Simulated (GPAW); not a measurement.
## Azulenedithiol between two Al chains: transmission at several levels

Wanted: the zero-bias transmission of azulenedithiol between two Al chains on a ladder of levels, with run times.

Method: GPAW LCAO, PAW setups; Landauer transmission from Green's functions with principal layers (ASE), zero bias, in GPAW 26.7.0.

## 1. Starting point

The cell holds 30 atoms: 12 Al, 2 S, 10 C and 6 H. Its edges and angles: a = 14.583 Å, b = 9.000 Å, c = 38.410 Å, α = 90.0°, β = 90.0°, γ = 90.0°. Regions: left lead, 6 atoms (6 Al); channel, 18 atoms (2 S, 10 C and 6 H); right lead, 6 atoms (6 Al). Vacuum lies along a and b. The structure is stacked along c, and the current runs across the ab planes.

## 2. Double-zeta polarised basis

Localised orbitals split the wire into layers that couple to their neighbours alone, which is what the Green's function method needs; double zeta with polarisation is the usual level for numbers.

Contents of run.py:

```python
import json
import numpy as np
from ase import Atoms
from ase.transport.calculators import TransportCalculator
from gpaw import GPAW, FermiDirac
from gpaw.lcao.tools import get_lcao_hamiltonian
from scipy.linalg import eigh

# The junction with lead layers at both ends, along the third cell vector
device = Atoms(
    ['Al', 'Al', 'Al', 'Al', 'Al', 'Al', 'S', 'C', 'H', 'H', 'C', 'C', 'C', 'C', 'H', 'H', 'C', 'C', 'C', 'C', 'C', 'H', 'H', 'S', 'Al', 'Al', 'Al', 'Al', 'Al', 'Al'],
    positions=[
        [7.29128, 4.50000, 1.20000],
        [7.29128, 4.50000, 3.60000],
        [7.29128, 4.50000, 6.00000],
        [7.29128, 4.50000, 8.40000],
        [7.29128, 4.50000, 10.80000],
        [7.29128, 4.50000, 13.20000],
        [5.84528, 4.50009, 14.85804],
        [5.80320, 4.50012, 16.56288],
        [3.67364, 4.50015, 16.98589],
        [7.99038, 4.50012, 17.05023],
        [4.69801, 4.50015, 17.32087],
        [6.97578, 4.50013, 17.41767],
        [5.14440, 4.50017, 18.70254],
        [6.60077, 4.50016, 18.71363],
        [8.57110, 4.50019, 19.56283],
        [3.25000, 4.50020, 19.57846],
        [4.32453, 4.50020, 19.75910],
        [7.51343, 4.50019, 19.82184],
        [7.19575, 4.50022, 21.12519],
        [4.68026, 4.50021, 21.16286],
        [5.88664, 4.50022, 21.76260],
        [3.79290, 4.50022, 21.79930],
        [8.04803, 4.50025, 21.80349],
        [5.87801, 4.50023, 23.52394],
        [7.29128, 4.50000, 25.20996],
        [7.29128, 4.50000, 27.60996],
        [7.29128, 4.50000, 30.00996],
        [7.29128, 4.50000, 32.40996],
        [7.29128, 4.50000, 34.80996],
        [7.29128, 4.50000, 37.20996]],
    cell=[[14.58255, 0.0, 0.0], [0.0, 9.0, 0.0], [0.0, 0.0, 38.40996]],
    pbc=True)

# One principal layer of the lead: the first 4 atoms of the device
lead = Atoms(
    ['Al', 'Al', 'Al', 'Al'],
    positions=[
        [7.29128, 4.50000, 1.20000],
        [7.29128, 4.50000, 3.60000],
        [7.29128, 4.50000, 6.00000],
        [7.29128, 4.50000, 8.40000]],
    cell=[[14.58255, 0.0, 0.0], [0.0, 9.0, 0.0], [0.0, 0.0, 9.6]],
    pbc=True)

settings = dict(mode='lcao', basis='dzp', xc='PBE', h=0.2,
                occupations=FermiDirac(0.1), maxiter=250,
                mixer=dict(beta=0.1, nmaxold=8, weight=100.0),
                convergence=dict(density=0.0001))
energies = np.arange(-2, 2 + 1e-9, 0.05)
eta = 0.0001
n1, n2 = 1, 1
# k and -k transmit alike, so half of the mesh across the current serves
mesh = [(i, j) for i in range(n1) for j in range(n2) if (i, j) <= (-i % n1, -j % n2)]
weights = np.array([1 if (i, j) == (-i % n1, -j % n2) else 2 for i, j in mesh]) / (n1 * n2)

# [... helper functions left out ...]
fermi_lead = ground_state(lead, (1, 1, 12), 'lead.txt')
fermi_device = ground_state(device, (1, 1, 2), 'device.txt')
# [... loop over the mesh left out, but for ...]
        # Shift the lead onto the potential of the device's first layer
        shift = ((H[:, 0, 0] - H0[:, 0, 0]) / S0[0, 0]).real.mean()
# [...]
kT = 8.617333e-5 * 77
bias = [0.1, 0.2, 0.5, 1.0, 1.5, 2.0]
# [... integrals and printing left out ...]
```

Run with:

```sh
OMP_NUM_THREADS=1 OPENBLAS_NUM_THREADS=1 python run.py
```

What it wrote:

```text
basis functions: device 342, principal layer 52
Fermi level: lead -3.5295 eV, device -3.2906 eV; lead shifted by -0.0042 eV
largest coupling past the next layer 1.62e-15 eV, largest misfit of the first layer 0.036 eV
  E-E_F (eV)   T (one spin)  channels
    -2.000    5.0993e-04    1.0000
    -1.950    4.3020e-04    1.0000
    -1.900    3.6274e-04    1.0000
    -1.850    3.0525e-04    1.0000
    -1.800    2.5590e-04    1.0000
    -1.750    2.1329e-04    1.0000
    -1.700    1.7626e-04    1.0000
    -1.650    1.4392e-04    1.0000
    -1.600    1.1551e-04    1.0000
    -1.550    9.0447e-05    1.0000
    -1.500    6.8152e-05    1.0000
    -1.450    4.8265e-05    1.0000
    -1.400    3.0410e-05    1.0000
    -1.350    1.4284e-05    1.0000
    -1.300    3.9262e-10    0.0000
    -1.250    1.7868e-12    0.0000
[...]
1.650    1.2278e-01    3.0000
     1.700    1.0656e-01    3.0000
     1.750    9.3317e-02    3.0000
     1.800    8.2261e-02    3.0000
     1.850    8.9124e-02    3.0000
     1.900    6.6659e-02    3.0000
     1.950    6.0064e-02    3.0000
     2.000    5.4552e-02    3.0000
conductance at 77 K: 0.12328 G0 a cell; thermopower -2.476 uV/K
current from the zero-bias T(E) at 0.1 V: 0.95039 uA
current from the zero-bias T(E) at 0.2 V: 1.877 uA
current from the zero-bias T(E) at 0.5 V: 4.3799 uA
current from the zero-bias T(E) at 1.0 V: 7.794 uA
current from the zero-bias T(E) at 1.5 V: 12.851 uA
current from the zero-bias T(E) at 2.0 V: 24.841 uA
```

The job ended after 2.8 min (1 thread of Intel Xeon Platinum 8488C (Sapphire Rapids), shared host; peak memory 1.8 GiB).

This step gave:

- conductance: 0.1233 G₀
- thermopower: -2.476 μV/K
- largest coupling past the next principal layer: 1.62e-15 eV
- largest misfit of the first principal layer: 0.03601 eV
- shift that aligns the lead: -0.004222 eV
- basis functions of the junction: 342
- basis functions of a principal layer: 52
- transmission at the Fermi level (one spin): 0.1236
- open channels of the lead at the Fermi level (one spin): 2

One spin. Table of transmission, zone mean by energy, zero at the Fermi level:

```csv
energy (eV),"transmission, zone mean"
-2.00,5.1e-4
-1.85,3.1e-4
-1.70,1.8e-4
-1.60,1.2e-4
-1.45,4.8e-5
-1.30,3.9e-10
-1.15,0
-1.05,0
-0.90,0
-0.75,0
-0.60,0
-0.50,0
-0.35,0.0302
-0.20,0.0710
-0.05,0.114
0.00,0.124
0.05,0.130
0.20,0.138
0.35,0.149
0.50,0.186
0.60,0.235
0.75,0.373
0.90,0.666
1.05,0.975
1.15,0.848
1.30,0.459
1.45,0.242
1.60,0.143
1.70,0.107
1.85,0.0891
2.00,0.0546
```

Crossings of the lead's bands, unfolded to its shortest repeat. Table of open channels, zone mean by energy, zero at the Fermi level:

```csv
energy (eV),"open channels, zone mean"
-2.000,1
-1.800,1
-1.600,1
-1.400,1
-1.200,0
-1.000,0
-0.800,0
-0.600,0
-0.400,2
-0.200,2
0.000,2
0.200,2
0.400,2
0.600,2
0.800,2
1.000,3
1.200,3
1.400,3
1.600,3
1.800,3
2.000,3
```

Not self-consistent under bias; the bias window is split evenly. Current through one cell, from the zero-bias transmission against bias:

```csv
bias (V),"current through one cell, from the zero-bias transmission (μA)"
0.100,0.950
0.200,1.88
0.500,4.38
1.000,7.79
1.500,12.9
2.000,24.8
```

The transmission of the three most open eigenchannels by energy, zero at the Fermi level:

```csv
energy (eV),channel 1,channel 2,channel 3
-2.00,5.1e-4,0,0
-1.85,3.1e-4,0,0
-1.70,1.8e-4,0,0
-1.60,1.2e-4,0,0
-1.45,4.8e-5,0,0
-1.30,3.9e-10,0,0
-1.15,0,0,0
-1.05,0,0,0
-0.90,0,0,0
-0.75,0,0,0
-0.60,0,0,0
-0.50,0,0,0
-0.35,0.0302,1.8e-6,0
-0.20,0.0710,1.1e-5,0
-0.05,0.114,1.3e-5,0
0.00,0.124,7.1e-6,0
0.05,0.130,1.5e-6,0
0.20,0.138,5.2e-5,0
0.35,0.149,6.5e-4,0
0.50,0.183,0.00306,0
0.60,0.230,0.00473,0
0.75,0.370,0.00358,0
0.90,0.665,0.00103,1.0e-11
1.05,0.974,6.4e-4,1.3e-5
1.15,0.847,6.0e-4,1.8e-5
1.30,0.459,5.6e-4,2.6e-5
1.45,0.242,5.4e-4,3.2e-5
1.60,0.142,5.3e-4,3.7e-5
1.70,0.106,5.4e-4,3.9e-5
1.85,0.0885,5.6e-4,4.1e-5
2.00,0.0539,5.9e-4,4.0e-5
```

Couplings past the next layer reach 1.6e-15 eV, small enough to drop; the matrix elements of the cell's first layer differ from the bulk lead's by up to 0.036 eV. That layer keeps its own values in the calculation, and only beyond it is the lead taken as perfect. The Fermi levels of lead and junction count from different zeros of potential, one for each periodic cell; with both set to zero, the small remaining shift is what aligns them. By hand: G = 0.1233 × 77.48 μS = 9.55 μS, a resistance of 105 kΩ; at 0.1 V a linear junction would pass 0.955 μA, and the integral over the bias window gives 0.950 μA. Mott's formula, S = -(π²/3)(k_B²T/e) d ln T/dE, has the prefactor 1.88 μV/K·eV at 77 K; T = 0.1139 at -0.05 eV and 0.1300 at 0.05 eV give a slope of 1.32 per eV and S = -2.48 μV/K, beside -2.48 μV/K from the thermal integral, which interpolates the same grid.

## 3. Single-zeta polarised basis

The second zeta is dropped, the polarisation orbitals stay.

run.py: that of step 2 with these lines changed.

```diff
@@ -56,3 +56,3 @@
 
-settings = dict(mode='lcao', basis='dzp', xc='PBE', h=0.2,
+settings = dict(mode='lcao', basis='szp(dzp)', xc='PBE', h=0.2,
                 occupations=FermiDirac(0.1), maxiter=250,
```

What it wrote:

```text
basis functions: device 240, principal layer 36
Fermi level: lead -4.0294 eV, device -3.9320 eV; lead shifted by -0.0067 eV
largest coupling past the next layer 1.40e-15 eV, largest misfit of the first layer 0.038 eV
  E-E_F (eV)   T (one spin)  channels
    -2.000    2.5412e-04    1.0000
    -1.950    2.1369e-04    1.0000
    -1.900    1.7932e-04    1.0000
    -1.850    1.4984e-04    1.0000
    -1.800    1.2434e-04    1.0000
    -1.750    1.0214e-04    1.0000
    -1.700    8.2549e-05    1.0000
    -1.650    6.5239e-05    1.0000
    -1.600    4.9776e-05    1.0000
    -1.550    3.5865e-05    1.0000
    -1.500    2.3250e-05    1.0000
    -1.450    1.1717e-05    1.0000
    -1.400    1.0915e-06    1.0000
    -1.350    1.7094e-12    0.0000
    -1.300    3.5926e-13    0.0000
    -1.250    1.3308e-13    0.0000
[...]
1.650    4.7628e-02    3.0000
     1.700    4.4471e-02    3.0000
     1.750    4.1735e-02    3.0000
     1.800    3.9354e-02    3.0000
     1.850    3.7268e-02    3.0000
     1.900    3.5434e-02    3.0000
     1.950    3.3814e-02    3.0000
     2.000    3.2377e-02    3.0000
conductance at 77 K: 0.23012 G0 a cell; thermopower -4.648 uV/K
current from the zero-bias T(E) at 0.1 V: 1.7783 uA
current from the zero-bias T(E) at 0.2 V: 3.5374 uA
current from the zero-bias T(E) at 0.5 V: 8.7162 uA
current from the zero-bias T(E) at 1.0 V: 19.548 uA
current from the zero-bias T(E) at 1.5 V: 36.678 uA
current from the zero-bias T(E) at 2.0 V: 44.978 uA
```

Run time: 2.5 min. Hardware: 1 thread; peak memory 1.7 GiB.

Numbers from this step:

```
conductance                                    : 0.2301 G₀
thermopower                                    : -4.648 μV/K
largest coupling past the next principal layer : 1.40e-15 eV
largest misfit of the first principal layer    : 0.03764 eV
shift that aligns the lead                     : -0.006711 eV
basis functions of the junction                : 240
basis functions of a principal layer           : 36
transmission at the Fermi level (one spin)     : 0.2306
```

One spin. Table of transmission, zone mean by energy, zero at the Fermi level:

```csv
energy (eV),"transmission, zone mean"
-2.00,2.5e-4
-1.90,1.8e-4
-1.80,1.2e-4
-1.70,8.3e-5
-1.55,3.6e-5
-1.45,1.2e-5
-1.35,1.7e-12
-1.25,0
-1.15,0
-1.05,0
-0.90,0
-0.80,0
-0.70,0
-0.60,0
-0.50,0
-0.40,2.9e-10
-0.25,0.0819
-0.15,0.138
-0.05,0.201
0.00,0.231
0.05,0.257
0.15,0.307
0.25,0.369
0.40,0.560
0.50,0.786
0.60,0.972
0.70,0.855
0.80,0.571
0.90,0.360
1.05,0.196
1.15,0.140
1.25,0.105
1.35,0.0822
1.45,0.0666
1.55,0.0556
1.70,0.0445
1.80,0.0394
1.90,0.0354
2.00,0.0324
```

Crossings of the lead's bands, unfolded to its shortest repeat. Table of open channels, zone mean by energy, zero at the Fermi level:

```csv
energy (eV),"open channels, zone mean"
-2.000,1
-1.800,1
-1.600,1
-1.400,1
-1.200,0
-1.000,0
-0.800,0
-0.600,0
-0.400,0
-0.200,2
0.000,2
0.200,2
0.400,2
0.600,2
0.800,3
1.000,3
1.200,3
1.400,3
1.600,3
1.800,3
2.000,3
```

Not self-consistent under bias; the bias window is split evenly. The current through one cell, from the zero-bias transmission by bias:

```csv
bias (V),"current through one cell, from the zero-bias transmission (μA)"
0.100,1.78
0.200,3.54
0.500,8.72
1.000,19.5
1.500,36.7
2.000,45.0
```

Transmission of the three most open eigenchannels against energy, zero at the Fermi level:

```csv
energy (eV),channel 1,channel 2,channel 3
-2.000,2.5e-4,0,0
-1.800,1.2e-4,0,0
-1.600,5.0e-5,0,0
-1.400,1.1e-6,0,0
-1.200,0,0,0
-1.000,0,0,0
-0.800,0,0,0
-0.600,0,0,0
-0.400,2.9e-10,0,0
-0.200,0.109,3.0e-6,0
0.000,0.231,1.1e-6,0
0.200,0.334,3.0e-4,0
0.400,0.555,0.00528,0
0.600,0.969,0.00341,0
0.800,0.571,4.4e-4,5.2e-6
1.000,0.236,4.4e-4,1.4e-5
1.200,0.120,4.1e-4,2.0e-5
1.400,0.0732,4.1e-4,2.5e-5
1.600,0.0508,4.2e-4,2.9e-5
1.800,0.0389,4.5e-4,3.2e-5
2.000,0.0319,4.9e-4,3.3e-5
```

The conductance, 0.230 G₀, lies 87 % above that of the dzp run.

## 4. GPAW, sz: basis = "sz(dzp)"

One function for each valence shell of the setup, as for a first survey of a large system.

run.py: that of step 3 with these lines changed.

```diff
@@ -56,3 +56,3 @@
 
-settings = dict(mode='lcao', basis='szp(dzp)', xc='PBE', h=0.2,
+settings = dict(mode='lcao', basis='sz(dzp)', xc='PBE', h=0.2,
                 occupations=FermiDirac(0.1), maxiter=250,
```

What it wrote:

```text
basis functions: device 102, principal layer 16
Fermi level: lead -4.2984 eV, device -4.2033 eV; lead shifted by 0.0047 eV
largest coupling past the next layer 7.22e-16 eV, largest misfit of the first layer 0.038 eV
  E-E_F (eV)   T (one spin)  channels
    -2.000    8.2154e-05    1.0000
    -1.950    6.1193e-05    1.0000
    -1.900    4.3587e-05    1.0000
[...]
1.950    3.2233e-02    3.0000
     2.000    3.0363e-02    3.0000
conductance at 77 K: 0.25614 G0 a cell; thermopower -3.308 uV/K
current from the zero-bias T(E) at 0.1 V: 1.9772 uA
current from the zero-bias T(E) at 0.2 V: 3.9192 uA
current from the zero-bias T(E) at 0.5 V: 9.4247 uA
current from the zero-bias T(E) at 1.0 V: 19.886 uA
current from the zero-bias T(E) at 1.5 V: 36.851 uA
current from the zero-bias T(E) at 2.0 V: 46.473 uA
```

The job ended after 2 min (1 thread; peak memory 1.6 GiB).

Numbers from this step:

```
conductance                                    : 0.2561 G₀
thermopower                                    : -3.308 μV/K
largest coupling past the next principal layer : 7.22e-16 eV
largest misfit of the first principal layer    : 0.03776 eV
shift that aligns the lead                     : 0.004722 eV
basis functions of the junction                : 102
basis functions of a principal layer           : 16
transmission at the Fermi level (one spin)     : 0.2567
```

One spin. Transmission, zone mean against energy, zero at the Fermi level:

```csv
energy (eV),"transmission, zone mean"
-2.00,8.2e-5
-1.85,2.9e-5
-1.70,3.6e-12
-1.60,0
-1.45,0
-1.30,0
-1.15,0
-1.05,0
-0.90,0
-0.75,0
-0.60,0
-0.50,2.3e-12
-0.35,0.0497
-0.20,0.131
-0.05,0.232
0.00,0.257
0.05,0.277
0.20,0.334
0.35,0.455
0.50,0.712
0.60,0.925
0.65,0.963
0.75,0.802
0.90,0.422
1.05,0.225
1.15,0.158
1.30,0.102
1.45,0.0712
1.60,0.0535
1.70,0.0454
1.85,0.0366
2.00,0.0304
```

The conductance, 0.256 G₀, lies 108 % above that of the dzp run.

## 5. LDA in the dzp basis: xc = "LDA"

Back in the dzp basis, the functional changes from PBE to LDA, to set the spread between functionals beside that between bases.

run.py: that of step 4 with these lines changed.

```diff
@@ -56,3 +56,3 @@
 
-settings = dict(mode='lcao', basis='sz(dzp)', xc='PBE', h=0.2,
+settings = dict(mode='lcao', basis='dzp', xc='LDA', h=0.2,
                 occupations=FermiDirac(0.1), maxiter=250,
```

What it wrote:

```text
basis functions: device 342, principal layer 52
Fermi level: lead -3.6595 eV, device -3.4330 eV; lead shifted by -0.0039 eV
largest coupling past the next layer 1.39e-15 eV, largest misfit of the first layer 0.037 eV
  E-E_F (eV)   T (one spin)  channels
    -2.000    5.3877e-04    1.0000
    -1.950    4.5509e-04    1.0000
    -1.900    3.8431e-04    1.0000
[...]
1.950    5.8246e-02    3.0000
     2.000    5.3261e-02    3.0000
conductance at 77 K: 0.14022 G0 a cell; thermopower -2.72 uV/K
current from the zero-bias T(E) at 0.1 V: 1.0807 uA
current from the zero-bias T(E) at 0.2 V: 2.1332 uA
current from the zero-bias T(E) at 0.5 V: 4.9712 uA
current from the zero-bias T(E) at 1.0 V: 8.975 uA
current from the zero-bias T(E) at 1.5 V: 15.238 uA
current from the zero-bias T(E) at 2.0 V: 29.574 uA
```

Wall time 2.5 min (1 thread); peak memory 1.8 GiB.

This step gave:

```
conductance                                    : 0.1402 G₀
thermopower                                    : -2.720 μV/K
largest coupling past the next principal layer : 1.39e-15 eV
largest misfit of the first principal layer    : 0.03690 eV
shift that aligns the lead                     : -0.003883 eV
basis functions of the junction                : 342
basis functions of a principal layer           : 52
transmission at the Fermi level (one spin)     : 0.1406
```

The conductance, 0.140 G₀, lies 14 % above that of the dzp run.

## 6. All levels side by side

Times are for 1 thread of Intel Xeon Platinum 8488C (Sapphire Rapids), shared host. Results by setting:

```csv
no.,run,conductance (G₀),time,memory (GiB)
1,dzp,0.1233,2.8 min,1.8
2,szp,0.2301,2.5 min,1.7
3,sz,0.2561,2 min,1.6
4,dzp LDA,0.1402,2.5 min,1.8
```

## 7. Comparison

The curves are compared point by point over the common energies.

This step: comparison of transmission and cost over codes and levels (GPAW 26.7.0).

Ladder, by row:

```csv
step,code,T at the Fermi level (sum over the listed spins),conductance (G0),r.m.s. T(E) from the first,wall time (s),peak memory (GiB),threads
dzp,GPAW,0.1236,0.1233,0,170.3,1.75,1
szp,GPAW,0.2306,0.2301,0.2837,152,1.72,1
sz,GPAW,0.2567,0.2561,0.2743,119.7,1.59,1
dzp-LDA,GPAW,0.1406,0.1402,0.04623,149.7,1.75,1
```

Transmission, zone mean, sum over the listed spins against energy, zero at the Fermi level:

```csv
energy (eV),dzp,szp,sz,dzp-LDA
-2.000,5.1e-4,2.5e-4,8.2e-5,5.4e-4
-1.800,2.6e-4,1.2e-4,1.6e-5,2.7e-4
-1.600,1.2e-4,5.0e-5,1.4e-13,1.2e-4
-1.400,3.0e-5,1.1e-6,1.1e-14,3.5e-5
-1.200,4.2e-13,6.4e-14,0,5.6e-13
-1.000,2.9e-14,1.1e-14,0,3.7e-14
-0.800,0,0,0,1.2e-14
-0.600,1.2e-14,0,1.6e-14,1.4e-14
-0.400,0.00181,2.9e-10,0.0181,0.00213
-0.200,0.0710,0.109,0.131,0.0773
0.000,0.124,0.231,0.257,0.141
0.200,0.138,0.334,0.334,0.159
0.400,0.158,0.560,0.521,0.188
0.600,0.235,0.972,0.925,0.289
0.650,0.270,0.956,0.963,0.334
0.800,0.450,0.571,0.662,0.568
1.000,0.914,0.236,0.274,0.976
1.050,0.975,0.196,0.225,0.949
1.200,0.711,0.121,0.135,0.587
1.400,0.297,0.0737,0.0787,0.254
1.600,0.143,0.0513,0.0535,0.130
1.800,0.0823,0.0394,0.0392,0.0866
2.000,0.0546,0.0324,0.0304,0.0533
```

(Continued in part 2 of 2.)

[Logs are printed without paths, hosts, clocks, repeated set-up lines and the standing remarks that a program may print on its own settings, such as how far it seeks lower states.]

[Hosts, paths, dates, database ids (printed as entryN), source tags and the programs' standing remarks are cut or masked in the printed files.]
